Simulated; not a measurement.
## Scatterers in a linear Pt chain

Aim: how strongly do single defects scatter electrons in this chain?

Calculated with an electronic-structure code; DFT PBE, plane waves, PAW; relaxation of a chain's period, in the first sound run; inputs show where later runs differ.

### 1. Starting point

The cell holds 1 atom: 1 Pt. Its edges and angles: a = 7.500 Å, b = 7.500 Å, c = 2.530 Å, α = 90.0°, β = 90.0°, γ = 90.0°. Vacuum lies along a and b. The structure's axis is c.

### 2. Relaxation of atoms and period

Band widths follow the bond lengths, so the chain is relaxed first. The atoms and the third cell vector are free; the box across stays fixed as vacuum. Moments are seeded so that a magnetic state can form if it lies lower. A Fermi-Dirac smearing is set since the result may be a metal. The pressure printed is a third of the stress's trace over the whole box, vacuum included; only the stress along the axis is relaxed.

input.yaml

```yaml
crystal:
  lattice:
    - [7.5, 0.0, 0.0]
    - [0.0, 7.5, 0.0]
    - [0.0, 0.0, 2.5296]
  atoms:
    - { symbol: Pt, position: [0.5, 0.5, 0.0], spin: 0.6 }
magnetization:
  spin_polarized: true
kpoints:
  mp_grid: { grid: [1, 1, 32] }
scf:
  occupations: { method: fermi_dirac, width: 0.05 }
hamiltonian:
  xc: pbe
relax:
  cell: { fix: [a, b, alpha, beta, gamma] }
  max_steps: 60
```

The run is started by

```console
> dft run input.yaml --threads 4 --pin off --max-ram 8192MiB --backend cpu --events-out ev --progress --plain --runs-dir out
```

Numbers of over 12 decimals in the logs are rounded to 6 here.

Output:

```text
Engine: dft, aarch64-unknown-linux-gnu
Pseudopotentials: kind: paw
Pseudopotential: Pt, paw, valence charge 18, recommended cutoff 420 eV (normal), Pt.paw
Functional definition: PBE
  parameter kappa = 0.804
  parameter beta = 0.066725
  exchange = pbe_x(kappa = kappa, mu = beta*pi^2/3)
  correlation = pbe_c(beta = beta)
Crystal: 1 atoms, lattice volume = 142.290 Å³
Basis set: ecut = 420 eV, 2777 PW (Γ), exchange–correlation on 108×108×36 points (8 copies of the dense FFT grid, shifted against one another)
Bands: 14, of which v1, the nominal top of the filled ones, is band 9 counted from 1 (8 counted from 0)
Symmetry: 16 space group operations
Space group: P4/mmm (ITA 123), of the structure as read, at distance tolerance 5.2e-5 Å
Magnetic group: BNS 123.339 (UNI 999), of the structure as read, at distance tolerance 5.2e-5 Å
k-points: 17 of 32
Non-local potential: Pt, projectors of the file, l = 0: 3, l = 1: 2, l = 2: 2, l = 3: 1
PAW form: soft (Blöchl's): semilocal exchange-correlation on the pseudo side does not see the compensation charge
PAW one-centre angular grid: Pt, 590 points (default); XC on 64 Gauss nodes
Initial density: superposition of atomic densities (neutral atoms: chi_scale 0, normalization atom)
Starting moments: Σ|m| = 0.6 μB on 1 of 1 site
Initial wavefunctions: pseudopotential atomic-orbital guess
Functional: x = pbe(κ = 0.804, μ = 0.219515), c = pbe(β = 0.066725)
iter 1 solved again at ethr=2.84e-3 eV; its pass at ethr=3.10e-3 eV (dr2=5.10e-1 eV) is discarded
SCF iter   1: F=—  HF=-12520.005916 eV  |F-HF|=—  |Δ(HF+E_count)|=         —  Δρ=1.17e-2 (↑1.13e-2 ↓1.17e-2)  dr2=5.11e-1  dr2_m=6.74e-3  M=0.564 μB ∫|m|=0.564 μB  β_m=0.30  ethr=2.84e-3  ⟨swp⟩=1.0  Hψ=3062  notcnv=0
Mixer restart at iter 1: flushing history
preconditioner: auto → LDOS  [metal: Δε(μ)=0.104 eV  Ē_g=7.377 eV  σ=0.050 eV  W_gap=0.46  n_scr=20 (ndim 8)  ℏωp=9.8 eV  f_vac=0.709  D(μ)=3.51/eV (n_scr^D=20)]
spin=Collinear: LDOS preconditioning applied to the charge; magnetization (m = ρ↑ − ρ↓) channel mixes plain (no charge-response kernel on spin).
SCF iter   2: F=—  HF=-12520.052017 eV  |F-HF|=—  |Δ(HF+E_count)|=   4.61e-2  Δρ=7.44e-3 (↑6.92e-3 ↓7.44e-3)  dr2=1.62e-1  dr2_m=4.71e-3  M=0.541 μB ∫|m|=0.542 μB  β_m=0.50  ethr=2.84e-3  ⟨swp⟩=2.1  Hψ=628  notcnv=0
SCF iter   3: F=—  HF=-12520.189926 eV  |F-HF|=—  |Δ(HF+E_count)|=         —  Δρ=5.05e-3 (↑4.55e-3 ↓5.05e-3)  dr2=8.17e-3  dr2_m=2.39e-2  M=0.285 μB ∫|m|=0.285 μB  β_m=0.50  ethr=9.01e-4  ⟨swp⟩=2.2  Hψ=970  notcnv=0
Mixer restart at iter 3: flushing history
SCF iter   4: F=—  HF=-12520.203514 eV  |F-HF|=—  |Δ(HF+E_count)|=   1.36e-2  Δρ=3.54e-3 (↑3.54e-3 ↓3.32e-3)  dr2=2.19e-3  dr2_m=1.35e-2  M=0.219 μB ∫|m|=0.219 μB  β_m=0.70  ethr=4.54e-5  ⟨swp⟩=2.8  Hψ=936  notcnv=0  defer=7
SCF iter   5: F=—  HF=-12520.213314 eV  |F-HF|=—  |Δ(HF+E_count)|=   9.80e-3  Δρ=1.09e-3 (↑6.78e-4 ↓1.09e-3)  dr2=6.82e-4  dr2_m=8.23e-4  M=0.088 μB ∫|m|=0.088 μB  β_m=0.75  ethr=1.22e-5  ⟨swp⟩=2.0  Hψ=943  notcnv=0  defer=8
SCF iter   6: F=—  HF=-12520.213350 eV  |F-HF|=—  |Δ(HF+E_count)|=   3.67e-5  Δρ=5.56e-4 (↑3.57e-4 ↓5.56e-4)  dr2=3.39e-5  dr2_m=2.53e-4  M=0.048 μB ∫|m|=0.048 μB  β_m=0.88  ethr=3.79e-6  ⟨swp⟩=2.1  Hψ=830  notcnv=0  defer=10
SCF iter   7: F=—  HF=-12520.213654 eV  |F-HF|=—  |Δ(HF+E_count)|=   3.04e-4  Δρ=1.55e-4 (↑1.05e-4 ↓1.55e-4)  dr2=1.95e-5  dr2_m=1.59e-5  M=0.012 μB ∫|m|=0.012 μB  β_m=0.87  ethr=1.89e-7  ⟨swp⟩=2.0  Hψ=865  notcnv=0  defer=10
SCF iter   8: F=—  HF=-12520.213621 eV  |F-HF|=—  |Δ(HF+E_count)|=   3.32e-5  Δρ=3.61e-5 (↑2.57e-5 ↓3.61e-5)  dr2=1.06e-6  dr2_m=8.58e-7  M=0.003 μB ∫|m|=0.003 μB  β_m=0.94  ethr=1.08e-7  ⟨swp⟩=2.0  Hψ=695  notcnv=0  defer=10
SCF iter   9: F=—  HF=-12520.213625 eV  |F-HF|=—  |Δ(HF+E_count)|=   4.54e-6  Δρ=1.50e-5 (↑7.51e-6 ↓1.50e-5)  dr2=1.43e-7  dr2_m=9.75e-8  M=0.001 μB ∫|m|=0.001 μB  β_m=0.91  ethr=5.86e-9  ⟨swp⟩=2.0  Hψ=752  notcnv=0  defer=10
SCF iter  10: F=—  HF=-12520.213626 eV  |F-HF|=—  |Δ(HF+E_count)|=   1.77e-7  Δρ=3.03e-6 (↑3.03e-6 ↓2.19e-6)  dr2=3.77e-9  dr2_m=6.88e-9  M=0.000 μB ∫|m|=0.000 μB  β_m=0.96  ethr=7.96e-10  ⟨swp⟩=2.1  Hψ=748  notcnv=0  defer=10
SCF iter  11: F=—  HF=-12520.213626 eV  |F-HF|=—  |Δ(HF+E_count)|=   1.20e-8  Δρ=3.99e-7 (↑3.99e-7 ↓3.68e-7)  dr2=2.04e-10  dr2_m=1.71e-10  M=0.000 μB ∫|m|=0.000 μB  β_m=0.98  ethr=2.10e-11  ⟨swp⟩=2.0  Hψ=788  notcnv=0  defer=10
SCF iter  12: F=-12520.213626 eV  HF=-12520.213626 eV  |F-HF|=1.82e-12  |Δ(HF+E_count)|=  2.20e-10  Δρ=9.66e-8 (↑5.91e-8 ↓9.66e-8)  dr2=7.44e-12  dr2_m=4.02e-12  M=-0.000 μB ∫|m|=0.000 μB  ethr=1.13e-12  ⟨swp⟩=1.0  Hψ=1378  notcnv=0
WARN: the starting moments were not kept: the SCF closed with an absolute magnetisation of 2.9e-6 μB, where they sum to 0.6 μB in size (1 site). That is at most 0.1 of that sum. Measured as dr2_m measures the in/out step, that magnetisation stands 3.3e-12 eV from none, at or under the dr2_threshold of 1.0e-7 eV: it is no larger than a step whose dr2_m would equal this threshold. The system may hold no moment; this SC [...]
SCF 1 converged in 12 iterations: F = -12520.213626 eV  dr2 = 7.44e-12
  greatest PAW one-centre occupation: 1.000 electrons in one spin orbital (limit 2), on the Pt atom at site 0 (counted from 0), in its partial waves of l = 0
relax step   1: F+E_penalty+E_count = -12520.21362560 eV  Δ(F+E_penalty+E_count) = +0.000e0 eV  max|allowed force component| = 0.000e0 eV/Å  Δτ_max = 0.0000 Å  P = -1.938 GPa  Ω = 142.290 Å³  fix = [a, b, alpha, beta, gamma]  reactions: a -0.103, b -0.103 GPa  (12 SCF iters, dr2 threshold 1.00e-7 eV, accepted)
Crystal: 1 atoms, lattice volume = 135.353 Å³
Basis set: ecut = 420 eV, 2625 PW (Γ), exchange–correlation on 108×108×36 points (8 copies of the dense FFT grid, shifted against one another)
Initial density: handed on by an earlier stage of this run
Starting moments: Σ|m| = 0.6 μB on 1 of 1 site; this step starts from the density that it was given
Initial wavefunctions: those handed on with the density
iter 1 solved again at ethr=2.70e-5 eV; its pass at ethr=3.10e-3 eV (dr2=4.86e-3 eV) is discarded
SCF iter   1: F=—  HF=-12520.399094 eV  |F-HF|=—  |Δ(HF+E_count)|=         —  Δρ=1.53e-3 (↑1.53e-3 ↓1.12e-3)  dr2=4.72e-3  dr2_m=1.10e-4  M=0.021 μB ∫|m|=0.021 μB  β_m=0.65  ethr=2.70e-5  ⟨swp⟩=1.6  Hψ=3393  notcnv=0
preconditioner: auto → LDOS  [metal: Δε(μ)=0.053 eV  Ē_g=7.984 eV  σ=0.050 eV  W_gap=0.24  n_scr=8 (ndim 8)  ℏωp=10.1 eV  f_vac=0.710  D(μ)=1.68/eV (n_scr^D=8)]
[...]
iter 6 did not close the SCF: its close was put off for a magnetic moment that had not settled (scf_convergence_deferred on its scf_iter line)
SCF iter   6: F=-12520.409228 eV  HF=-12520.409228 eV  |F-HF|=6.71e-9  |Δ(HF+E_count)|=   4.08e-8  Δρ=1.72e-6 (↑1.72e-6 ↓1.29e-6)  dr2=1.00e-9  dr2_m=2.29e-9  M=0.000 μB ∫|m|=0.000 μB  β_m=0.90  ethr=5.56e-10  ⟨swp⟩=2.1  Hψ=1579  notcnv=0
iter 7 did not close the SCF: its close was put off for a magnetic moment that had not settled (scf_convergence_deferred on its scf_iter line)
SCF iter   7: F=-12520.409228 eV  HF=-12520.409228 eV  |F-HF|=3.46e-11  |Δ(HF+E_count)|=   8.11e-9  Δρ=1.98e-7 (↑1.68e-7 ↓1.98e-7)  dr2=2.00e-11  dr2_m=2.86e-11  M=0.000 μB ∫|m|=0.000 μB  β_m=0.95  ethr=5.58e-12  ⟨swp⟩=1.0  Hψ=1411  notcnv=0
SCF iter   8: F=-12520.409228 eV  HF=-12520.409228 eV  |F-HF|=5.46e-12  |Δ(HF+E_count)|=  4.73e-11  Δρ=3.96e-8 (↑3.96e-8 ↓1.89e-8)  dr2=1.30e-12  dr2_m=6.59e-13  M=0.000 μB ∫|m|=0.000 μB  ethr=1.00e-12  ⟨swp⟩=1.0  Hψ=1108  notcnv=0
the starting moments were not kept: the SCF closed with an absolute magnetisation of 1.3e-6 μB, where they sum to 0.6 μB in size (1 site). That is at most 0.1 of that sum. Measured as dr2_m measures the in/out step, that magnetisation stands 7.5e-13 eV from none, at or under the dr2_threshold of 1.0e-7 eV: it is no larger than a step whose dr2_m would equal this threshold.
SCF 3 converged in 8 iterations: F = -12520.409228 eV  dr2 = 1.30e-12
relax step   3: F+E_penalty+E_count = -12520.40922775 eV  Δ(F+E_penalty+E_count) = -1.225e-2 eV  max|allowed force component| = 0.000e0 eV/Å  Δτ_max = 0.0000 Å  P = +0.614 GPa  Ω = 130.138 Å³  energy of the carried Pulay correction = +1.420e-3 eV  fix = [a, b, alpha, beta, gamma]  reactions: a -0.103, b -0.103 GPa  (8 SCF iters, dr2 threshold 1.00e-7 eV, accepted)
[...]
relax step   4: F+E_penalty+E_count = -12520.42194182 eV  Δ(F+E_penalty+E_count) = -1.271e-2 eV  max|allowed force component| = 0.000e0 eV/Å  Δτ_max = 0.0000 Å  P = -0.081 GPa  Ω = 132.273 Å³  energy of the carried Pulay correction = +1.169e-3 eV  fix = [a, b, alpha, beta, gamma]  reactions: a -0.104, b -0.104 GPa  (7 SCF iters, dr2 threshold 1.00e-7 eV, accepted)
Basis set: ecut = 420 eV, 2583 PW (Γ), exchange–correlation on 108×108×32 points (8 copies of the dense FFT grid, shifted against one another)
Initial wavefunctions: pseudopotential atomic-orbital guess (no wavefunctions were taken with the density)
iter 1 solved again at ethr=3.65e-7 eV; its pass at ethr=3.10e-3 eV (dr2=6.57e-5 eV) is discarded
SCF iter   1: F=—  HF=-12520.420653 eV  |F-HF|=—  |Δ(HF+E_count)|=         —  Δρ=7.94e-5 (↑7.94e-5 ↓7.94e-5)  dr2=6.37e-6  dr2_m=1.66e-11  M=-0.000 μB ∫|m|=0.000 μB  β_m=0.65  ethr=3.65e-7  ⟨swp⟩=3.2  Hψ=3826  notcnv=0
preconditioner: auto → LDOS  [metal: Δε(μ)=0.084 eV  Ē_g=8.251 eV  σ=0.050 eV  W_gap=0.37  n_scr=8 (ndim 8)  ℏωp=10.2 eV  f_vac=0.711  D(μ)=1.55/eV (n_scr^D=8)]
spin=Collinear: LDOS preconditioning applied to the charge; magnetization (m = ρ↑ − ρ↓) channel mixes plain (no charge-response kernel on spin).
SCF iter   2: F=—  HF=-12520.420658 eV  |F-HF|=—  |Δ(HF+E_count)|=   5.02e-6  Δρ=2.55e-5 (↑2.55e-5 ↓2.55e-5)  dr2=4.89e-7  dr2_m=3.78e-12  M=-0.000 μB ∫|m|=0.000 μB  β_m=0.57  ethr=3.54e-8  ⟨swp⟩=2.2  Hψ=775  notcnv=0
SCF iter   3: F=—  HF=-12520.420659 eV  |F-HF|=—  |Δ(HF+E_count)|=   6.06e-7  Δρ=6.44e-6 (↑6.44e-6 ↓6.43e-6)  dr2=4.00e-8  dr2_m=8.86e-13  M=-0.000 μB ∫|m|=0.000 μB  β_m=0.73  ethr=2.72e-9  ⟨swp⟩=2.3  Hψ=690  notcnv=0
SCF iter   4: F=—  HF=-12520.420659 eV  |F-HF|=—  |Δ(HF+E_count)|=   1.24e-7  Δρ=9.43e-7 (↑9.42e-7 ↓9.43e-7)  dr2=2.40e-9  dr2_m=1.07e-13  M=-0.000 μB ∫|m|=0.000 μB  β_m=0.69  ethr=2.22e-10  ⟨swp⟩=2.1  Hψ=660  notcnv=0
SCF iter   5: F=—  HF=-12520.420659 eV  |F-HF|=—  |Δ(HF+E_count)|=   5.64e-9  Δρ=2.45e-7 (↑2.38e-7 ↓2.45e-7)  dr2=1.65e-10  dr2_m=3.50e-14  M=-0.000 μB ∫|m|=0.000 μB  β_m=0.67  ethr=1.33e-11  ⟨swp⟩=2.6  Hψ=794  notcnv=0
SCF iter   6: F=—  HF=-12520.420659 eV  |F-HF|=—  |Δ(HF+E_count)|=   4.86e-8  Δρ=3.34e-8 (↑3.20e-8 ↓3.34e-8)  dr2=1.19e-12  dr2_m=6.02e-15  M=-0.000 μB ∫|m|=0.000 μB  β_m=0.72  ethr=1.00e-12  ⟨swp⟩=2.3  Hψ=752  notcnv=0
SCF iter   7: F=-12520.420659 eV  HF=-12520.420659 eV  |F-HF|=1.82e-12  |Δ(HF+E_count)|=  1.82e-12  Δρ=7.46e-9 (↑7.46e-9 ↓6.78e-9)  dr2=1.30e-13  dr2_m=5.31e-16  M=-0.000 μB ∫|m|=0.000 μB  ethr=1.00e-12  ⟨swp⟩=3.8  Hψ=1808  notcnv=0
the starting moments were not kept: the SCF closed with an absolute magnetisation of 3.7e-8 μB, where they sum to 0.6 μB in size (1 site). That is at most 0.1 of that sum. Measured as dr2_m measures the in/out step, that magnetisation stands 6.4e-16 eV from none, at or under the dr2_threshold of 1.0e-11 eV: it is no larger than a step whose dr2_m would equal this threshold.
SCF 5 converged in 7 iterations: F = -12520.420659 eV  dr2 = 1.30e-13
relax step   5: F+E_penalty+E_count = -12520.42065865 eV  Δ(F+E_penalty+E_count) = +1.283e-3 eV  max|allowed force component| = 0.000e0 eV/Å  Δτ_max = 0.0000 Å  P = -0.081 GPa  Ω = 132.273 Å³  fix = [a, b, alpha, beta, gamma]  reactions: a -0.102, b -0.102 GPa  stress off target by 3.75e-2 GPa on what of the cell is left free  SCF on the basis re-selected at this cell (its energy is not comparable with the rows above)  (7 SCF iters)
basis re-selected at this cell: Δ(F+E_penalty+E_count) = +1.283e-3 eV, ΔP = +0.001 GPa vs the last step (what re-selecting the basis moved, of the pressure what is left beyond the Pulay correction that the steps carried, after the strain that the cell walked since its last selection, with what the two solves' SCF thresholds leave and, on support functions, any second-order correction that the steps lacked; it is no measure of the basis error at this ecutwfc). The dense FFT grid was sized anew with the basis: this SCF ran on 54×54×16 points, the steps before it on 54×54×18, so part of this shift can come from that change (see relax.cell in the input reference). [rest of the remark cut]
SCF converged after 7 iterations
Magnetization: -0.0000 μB (9.0000 up, 9.0000 down)
Absolute magnetization: 0.0000 μB (∫|ρ↑−ρ↓|, with the PAW one-centre terms)
Spin contamination: 0.0000 ħ² per cell (⟨S²⟩ above its minimum at these occupations)
Per-site moments (μB) at R_I (Å): [(-2.701743260062344e-8, 0.970000)]
Free energy (F): -12520.420659 eV
Harris-Foulkes:  -12520.420659 eV  (|F-HF|=1.82e-12)
Internal energy: -12520.408357 eV  (E = F + TS)
E sigma→0 (E₀):  -12520.414508 eV
Entropy (-TS):   -0.012301 eV (-12.301 meV/atom)
Fermi energy:    -2.799117 eV
--- Per-component energies (eV) ---
  E_band       = -575.901414
  E_kinetic    = 636.562105
  E_local      = -5406.788342  (includes V_loc(G=0)·N_el)
  E_nonlocal   = 201.842073
  E_hartree    = 2291.274949
  E_xc         = -259.005856
  E_vxc        = -298.766165  (∫ρ·V_xc dr)
  E_paw        = -9455.307257  (= ΣΔE_a)
  E_vpaw       = -291.301165  (= ΣTr[D̂ρ^β])
  E_aug_tail   = 0.000199  (compensation charges beyond the density's cutoff)
  E_ewald      = -528.986228
  E_smearing   = -0.012301  (= −TS)
  E_closure    = 0.000000  (closes the sum)
  Σ components = -12520.420659   (vs F -12520.420659, Δ=0.00e0)
--- Forces (eV/Å), atoms counted from 1 ---
  atom   1  Pt     0.00000000     0.00000000     0.00000000
  max |Σ_I F_I| component: 2.02e-28 eV/Å
--- Stress (GPa, compression-positive) ---
       -0.102381       0.000000       0.000000
        0.000000      -0.102381       0.000000
        0.000000       0.000000      -0.037548
  P = ⅓ Tr σ = -0.0808 GPa (-0.808 kbar)
--- Relaxed structure (4 steps of the walk, 4 accepted, 1 SCFs on fresh bases) ---
  F+E_penalty+E_count = -12520.42065865 eV   max|allowed force component| = 0.000e0 eV/Å   (the final SCF, on the basis selected at the relaxed cell)
  cell:  # Å, volume = 132.2728 Å³
    - [7.5, 0.0, 0.0]
    - [0.0, 7.5, 0.0]
    - [0.0, 0.0, 2.351516]
  atoms:
    - { symbol: Pt, position: [0.5, 0.5, 0.0] }
```

It took 7.5 s on 4 threads of Arm Neoverse V1, shared host; peak memory 0.41 GiB; 27 s of CPU time.

The steps of the relaxation:

| step | energy less that of the first step (eV) | largest force component (eV/Å) | pressure (GPa) | volume (Å³) |
| --- | --- | --- | --- | --- |
| 1 | 0.0000 | 0.0000 | -1.94 | 142.29 |
| 2 | -0.1833 | 0.0000 | -0.87 | 135.35 |
| 3 | -0.1956 | 0.0000 | 0.61 | 130.14 |
| 4 | -0.2083 | 0.0000 | -0.08 | 132.27 |
| 5* | -0.2070 | 0.0000 | -0.08 | 132.27 |

Relaxation steps marked * repeat the geometry before them on a plane-wave basis chosen anew for their cell, so energy and pressure can jump there.

| cell as run | before | after | change |
| --- | --- | --- | --- |
| c (Å) | 2.530 | 2.352 | -7.0 % |

Final coordinates:

```cif
data_structure
_symmetry_space_group_name_H-M 'P 1'
_symmetry_Int_Tables_number 1
_cell_length_a 7.5000
_cell_length_b 7.5000
_cell_length_c 2.3515
_cell_angle_alpha 90.000
_cell_angle_beta 90.000
_cell_angle_gamma 90.000
_cell_volume 132.27
loop_
_atom_site_label
_atom_site_type_symbol
_atom_site_fract_x
_atom_site_fract_y
_atom_site_fract_z
_atom_site_occupancy
Pt1 Pt 0.50000 0.50000 0.00000 1
```

This step gave:

| Property | Result |
| --- | --- |
| energy at zero smearing | -12520.4145 eV |
| cell length along the wire | 2.352 Å |

The cell's length comes to 2.352 Å with no moment.

(Part 1 of 5 ends here.)

[Logs are printed without paths, hosts, clocks, repeated set-up lines and the standing remarks that a program may print on its own settings, such as how far it seeks lower states.]

[Hosts, paths, dates, database ids (printed as entryN), source tags and the programs' standing remarks are cut or masked in the printed files.]
